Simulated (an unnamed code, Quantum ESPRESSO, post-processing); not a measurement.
# Rh(100), 5 layers against a metal electrode, part 4 of 7

Aim: potential against charge for Rh(100), 5 layers facing a metal electrode, and the capacitance that follows.

Quantum ESPRESSO 7.5; plane-wave DFT, PBE, GBRV ultrasoft pseudopotentials; geometry by the unnamed code with PAW datasets.

So far. Step 7 (SCF with pw.x: charge 0.0217 e): The electrode's potential over the Fermi level goes from 6.573 to 8.050 eV, the far face's from 5.091 to 5.101 eV.

**8. SCF with pw.x: charge 0.0433 e**

q5.in

```
&control
  prefix = 'q5'
  outdir = './out'
  pseudo_dir = './pseudo'
  calculation = 'scf'
  tprnfor = .true.
/
&system
  ibrav = 0
  nat = 5
  ntyp = 1
  ecutwfc = 40
  ecutrho = 200
  occupations = 'smearing'
  smearing = 'mv'
  degauss = 0.02
  assume_isolated = 'esm'
  esm_bc = 'bc3'
  tot_charge = 0.0433
/
&electrons
  conv_thr = 1e-08
  mixing_beta = 0.4
  electron_maxstep = 120
  mixing_mode = 'local-TF'
  startingpot = 'file'
/
ATOMIC_SPECIES
  Rh  102.9055  rh_pbe_v1.4.uspp.F.UPF
CELL_PARAMETERS angstrom
  2.68700576850000 0.00000000000000 0.00000000000000
  0.00000000000000 2.68700576850000 0.00000000000000
  0.00000000000000 0.00000000000000 22.60000000000000
ATOMIC_POSITIONS crystal
  Rh  0.000000000000 0.000000000000 -0.146048524770
  Rh  0.500000000000 0.500000000000 -0.061977728370
  Rh  0.000000000000 0.000000000000 0.022093068130
  Rh  0.500000000000 0.500000000000 0.108499502727
  Rh  -0.000000000000 0.000000000000 0.190296312380
K_POINTS automatic
  10 10 1 0 0 0
```

Started as:

```sh
> cp -r out/q4.save out/q5.save
> OMP_NUM_THREADS=1 mpirun -n 4 pw.x -nk 4 -in q5.in > q5.out
```

Log:

```text
[banner, memory and clock lines left out]
Program PWSCF v.7.5 starts
[...]
Message from routine setup:
[...]
number of electrons       =        74.96
     number of Kohn-Sham states=           45
     kinetic-energy cutoff     =      40.0000  Ry
     charge density cutoff     =     200.0000  Ry
[...]
number of k points=    21  Marzari-Vanderbilt smearing, width (Ry)=  0.0200
[...]
Dense  grid:    52725 G-vectors     FFT dimensions: (  24,  24, 200)
[...]
The initial density is read from file :
[...]
negative rho (up, down):  2.919E-01 0.000E+00
     Starting wfcs are   60 randomized atomic wfcs
[...]
negative rho (up, down):  2.926E-01 0.000E+00
[...]
estimated scf accuracy    <      30.22372133 Ry
[...]
negative rho (up, down):  2.925E-01 0.000E+00
[...]
estimated scf accuracy    <      14.88112589 Ry
[...]
negative rho (up, down):  2.926E-01 0.000E+00
[...]
estimated scf accuracy    <       0.47423412 Ry
[...]
negative rho (up, down):  2.927E-01 0.000E+00
[...]
estimated scf accuracy    <       0.12996489 Ry
[...]
negative rho (up, down):  2.925E-01 0.000E+00
[...]
estimated scf accuracy    <       0.23332023 Ry
[...]
negative rho (up, down):  2.922E-01 0.000E+00
[...]
estimated scf accuracy    <       0.08891565 Ry
[...]
negative rho (up, down):  2.918E-01 0.000E+00
[...]
estimated scf accuracy    <       0.06721455 Ry
[...]
negative rho (up, down):  2.917E-01 0.000E+00
[...]
estimated scf accuracy    <       0.04892519 Ry
[...]
negative rho (up, down):  2.916E-01 0.000E+00
[...]
estimated scf accuracy    <       0.00500439 Ry
[...]
negative rho (up, down):  2.916E-01 0.000E+00
[...]
estimated scf accuracy    <       0.00466262 Ry
[...]
negative rho (up, down):  2.917E-01 0.000E+00
[...]
estimated scf accuracy    <       0.00522933 Ry
[...]
negative rho (up, down):  2.918E-01 0.000E+00
[...]
estimated scf accuracy    <       0.00041386 Ry
[...]
negative rho (up, down):  2.918E-01 0.000E+00
[...]
estimated scf accuracy    <       0.00227742 Ry
[...]
negative rho (up, down):  2.918E-01 0.000E+00
[...]
estimated scf accuracy    <       0.00042236 Ry
[...]
negative rho (up, down):  2.921E-01 0.000E+00
[...]
estimated scf accuracy    <       0.00035101 Ry
[...]
negative rho (up, down):  2.919E-01 0.000E+00
[...]
estimated scf accuracy    <       0.00282020 Ry
[...]
negative rho (up, down):  2.921E-01 0.000E+00
[...]
estimated scf accuracy    <       0.00169149 Ry
[...]
negative rho (up, down):  2.920E-01 0.000E+00
[...]
estimated scf accuracy    <       0.00297355 Ry
[...]
negative rho (up, down):  2.918E-01 0.000E+00
[...]
estimated scf accuracy    <       0.00237264 Ry
[...]
negative rho (up, down):  2.919E-01 0.000E+00
[...]
estimated scf accuracy    <       0.00022257 Ry
[...]
negative rho (up, down):  2.918E-01 0.000E+00
[...]
estimated scf accuracy    <       0.00045429 Ry
[...]
negative rho (up, down):  2.919E-01 0.000E+00
[...]
estimated scf accuracy    <       0.00007742 Ry
[...]
negative rho (up, down):  2.919E-01 0.000E+00
[...]
estimated scf accuracy    <       0.00002350 Ry
[...]
negative rho (up, down):  2.919E-01 0.000E+00
[...]
estimated scf accuracy    <       0.00001697 Ry
[...]
negative rho (up, down):  2.919E-01 0.000E+00
[...]
estimated scf accuracy    <       0.00000073 Ry
[...]
negative rho (up, down):  2.919E-01 0.000E+00
[...]
estimated scf accuracy    <       0.00000091 Ry
[...]
negative rho (up, down):  2.919E-01 0.000E+00
[...]
estimated scf accuracy    <       0.00000167 Ry
[...]
negative rho (up, down):  2.919E-01 0.000E+00
[...]
estimated scf accuracy    <       0.00000157 Ry
[...]
negative rho (up, down):  2.919E-01 0.000E+00
[...]
estimated scf accuracy    <       0.00000028 Ry
[...]
negative rho (up, down):  2.919E-01 0.000E+00
[...]
estimated scf accuracy    <       0.00000008 Ry
[...]
negative rho (up, down):  2.919E-01 0.000E+00
[...]
estimated scf accuracy    <       0.00000001 Ry
[...]
negative rho (up, down):  2.919E-01 0.000E+00
[...]
estimated scf accuracy    <       0.00000001 Ry
[...]
negative rho (up, down):  2.919E-01 0.000E+00
[...]
estimated scf accuracy    <       0.00000002 Ry
[...]
negative rho (up, down):  2.919E-01 0.000E+00
[...]
estimated scf accuracy    <       0.00000002 Ry
[...]
negative rho (up, down):  2.919E-01 0.000E+00
[...]
estimated scf accuracy    <       0.00000003 Ry
[...]
negative rho (up, down):  2.919E-01 0.000E+00
[...]
estimated scf accuracy    <       0.00000002 Ry
[...]
negative rho (up, down):  2.919E-01 0.000E+00
[...]
estimated scf accuracy    <       0.00000001 Ry
[...]
negative rho (up, down):  2.919E-01 0.000E+00
[...]
estimated scf accuracy    <       0.00000002 Ry
[...]
negative rho (up, down):  2.919E-01 0.000E+00
[...]
estimated scf accuracy    <       0.00000001 Ry
[...]
negative rho (up, down):  2.919E-01 0.000E+00
[...]
the Fermi energy is   -11.0077 ev
!    total energy              =    -855.81945029 Ry
     estimated scf accuracy    <          7.7E-10 Ry
     smearing contrib. (-TS)   =       0.00210648 Ry
     internal energy E=F+TS    =    -855.82155677 Ry
[...]
one-electron contribution =  -95618.50454487 Ry
     hartree contribution      =   47788.81165018 Ry
     xc contribution           =    -149.54496173 Ry
     ewald contribution        =   47123.41629964 Ry
     convergence has been achieved in  40 iterations
     negative rho (up, down):  2.919E-01 0.000E+00
[...]
Total force =     0.029655     Total SCF correction =     0.000283
[...]
```

This step gave:

```
Fermi energy                                                   : -11.01 eV
slope of the potential above                                   : 1.085 eV/Å
vacuum line at the upper end of the cell, over the Fermi level : 11.01 eV
```

The electrode's potential over the Fermi level goes from 8.050 to 11.008 eV, the far face's from 5.101 to 5.101 eV.

Gauss's law asks for a slope of 180.95 q/A = 1.085 eV/Å in the gap; the run gives 1.085.

Each curve counts from the Fermi level of its own run.

The potential energy (potential at -0.0217 e) oscillates, so the rows of the table below give means over windows of 1.92 Å about each position, cut where the curve ends. Its maxima inside the range that stand out by 2 % of the span (Å: eV): -2.4: -3.04, -0.5: -3.34, 1.5: -2.66, 3.4: -3.79, 6.5: 4.63. Its minima: -3.3: -15.6, -1.4: -15.9, 0.5: -15.9, 2.5: -16.0, 4.3: -15.7.

The runs together. Potential energy against z; means over each step:

```tsv
z (Å)	potential at -0.0217 e (eV)	potential at -0.0108 e (eV)	potential at 0 e (eV)	potential at 0.0108 e (eV)	potential at 0.0217 e (eV)	potential at 0.0433 e (eV)
-10.34	5.08	5.09	5.10	5.09	5.10	5.10
-8.42	5.08	5.09	5.09	5.09	5.10	5.10
-6.50	5.05	5.06	5.06	5.06	5.07	5.07
-4.58	0.636	0.642	0.649	0.643	0.652	0.650
-2.66	-9.70	-9.69	-9.69	-9.70	-9.69	-9.69
-0.74	-10.0	-10.0	-10.0	-10.0	-10.0	-10.0
1.18	-9.56	-9.56	-9.55	-9.56	-9.55	-9.56
3.10	-10.3	-10.3	-10.3	-10.3	-10.3	-10.3
5.02	-5.06	-5.06	-5.05	-5.05	-5.04	-5.03
6.94	4.45	4.71	4.99	5.27	5.57	6.19
8.86	3.58	4.35	5.12	5.91	6.72	8.36
10.78	2.69	3.90	5.12	6.36	7.62	10.1
```

**9. Potential against charge, and the capacitance**

Numbers from this step:

| Quantity | Value |
| --- | --- |
| mean capacitance (straight-line fit) | 1.648 μF/cm² |
| effective gap ε₀/C | 5.374 Å |

Table of electrode's potential less the Fermi level by charge of the slab:

```tsv
charge of the slab (1e13 e/cm²)	electrode's potential less the Fermi level (eV)
-3.01	2.26
-1.50	3.69
0.00	5.12
1.50	6.57
3.01	8.05
6.00	11.0
```

The differential capacitance by charge of the slab:

```tsv
charge of the slab (1e13 e/cm²)	differential capacitance (μF/cm²)
-2.25	1.69
-0.75	1.67
0.75	1.65
2.25	1.64
4.50	1.62
```

[end of part 4 of 7]

[Logs are printed without paths, hosts, clocks, repeated set-up lines and the standing remarks that a program may print on its own settings, such as how far it seeks lower states.]

[Hosts, paths, dates, database ids (printed as entryN), source tags and the programs' standing remarks are cut or masked in the printed files.]

[Maps of the electrostatic potential energy from the unnamed code leave out the sawtooth potential of an applied field or a dipole correction, so their vacuum need not be flat; planar profiles and work functions include it.]
